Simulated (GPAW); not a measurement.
Consider TiC (rock-salt (TiN)1-x(TiC)x, x = 1, Fm-3m).

```xyz
16
Lattice="0.0000 4.3280 4.3280 4.3280 0.0000 4.3280 4.3280 4.3280 0.0000" Properties=species:S:1:pos:R:3 pbc="T T T"
Ti    0.0000    0.0000    0.0000
C     2.1640    4.3280    4.3280
Ti    2.1640    2.1640    0.0000
C     4.3280    6.4920    4.3280
Ti    2.1640    0.0000    2.1640
C     4.3280    4.3280    6.4920
Ti    4.3280    6.4920    6.4920
C     6.4920    6.4920    6.4920
Ti    0.0000    2.1640    2.1640
C     2.1640    2.1640    2.1640
Ti    6.4920    4.3280    6.4920
C     4.3280    4.3280    2.1640
Ti    2.1640    2.1640    4.3280
C     4.3280    2.1640    4.3280
Ti    4.3280    4.3280    4.3280
C     6.4920    4.3280    4.3280
```

Absorber: atom 1, with 6 C at 2.16 Å (octahedral). Method: GPAW, PBE, excited-electron core hole (neutral cell), 16-atom cell with 6.1 Å between holes, 6×6×6 k points, dipole transitions, Gaussian full width 0.94 eV up to 4 eV, rising linearly to 3.5 eV at 25 eV.

Q: What does the Ti K edge look like?

Main maxima up to 29 eV above the zero (height): 0.4 eV (0.19), 3.5 eV (0.45), 6.0 eV (0.54), 14.5 eV (1.96) and 17.7 eV (2.36). A K edge sees empty p states. The weak features of the first eV are p character mixed into the empty d bands; the main 4p edge lies above them. The total-energy difference is 4983.39 eV. One term is added: -22.82 eV, since the hole is spin-paired here and a spin-polarised one costs that much less in the free atom (computed apart). The photon energy is then 4960.57 eV. The tabulated edge of the element is 4966 eV. The functional leaves an error of a few eV in such absolute values.

The Ti K spectrum (energy from the lowest empty level; intensity scaled to a mean of 1 over the first 20 eV):

```tsv
E (eV)	intensity
-2.00	0.00
-1.25	0.00
-0.50	0.03
0.25	0.18
1.00	0.13
1.75	0.13
2.50	0.21
3.25	0.40
4.00	0.35
4.75	0.34
5.50	0.52
6.25	0.52
7.00	0.27
7.75	0.09
8.50	0.16
9.25	0.36
10.00	0.63
10.75	0.94
11.50	1.12
12.25	1.17
13.00	1.40
13.75	1.80
14.50	1.96
15.25	1.89
16.00	1.94
16.75	2.17
17.50	2.35
18.25	2.28
19.00	1.97
19.75	1.65
20.50	1.43
21.25	1.29
22.00	1.16
22.75	1.03
23.50	0.94
24.25	0.88
25.00	0.87
25.75	0.91
26.50	1.02
27.25	1.21
28.00	1.41
28.75	1.54
29.50	1.56
```

Quadrupole 1s→3d transitions, which feed the pre-edge, are not in the dipole spectrum. The holes are only 6.1 Å apart, so the shape is probably not converged with cell size; no larger cell was run here. Lifetime broadening is put in by hand, and intensities beyond about 20 eV depend on it and on the partial waves.

Wall times of the underlying runs (GPAW, PBE, TiC, 16 atoms, k-mesh 5×5×5, cutoff 500 eV), all on 4 MPI ranks of Arm Neoverse V1, shared host:

| run | spectrum's k-mesh | empty bands | core hole | wall time |
| --- | --- | --- | --- | --- |
| SCF | – | – | – | 65 s |
| core-level spectrum | 6×6×6 | 125 | XCH | 1.9 min |

[Banner, clock and machine lines of the logs are left out without a mark of their own.]

[Logs are printed without paths, hosts, clocks, repeated set-up lines and the standing remarks that a program may print on its own settings, such as how far it seeks lower states.]

[Hosts, paths, dates, database ids (printed as entryN), source tags and the programs' standing remarks are cut or masked in the printed files.]

[Lists of maxima count a maximum above −3 eV only where it reaches 4 % of the highest in the window and stands out from its surroundings by 2 % of it (1.5 % where it reaches 55 %); shoulders and weaker maxima are passed over, and of the rest the first, up to two pre-edge ones and the few strongest are named.]
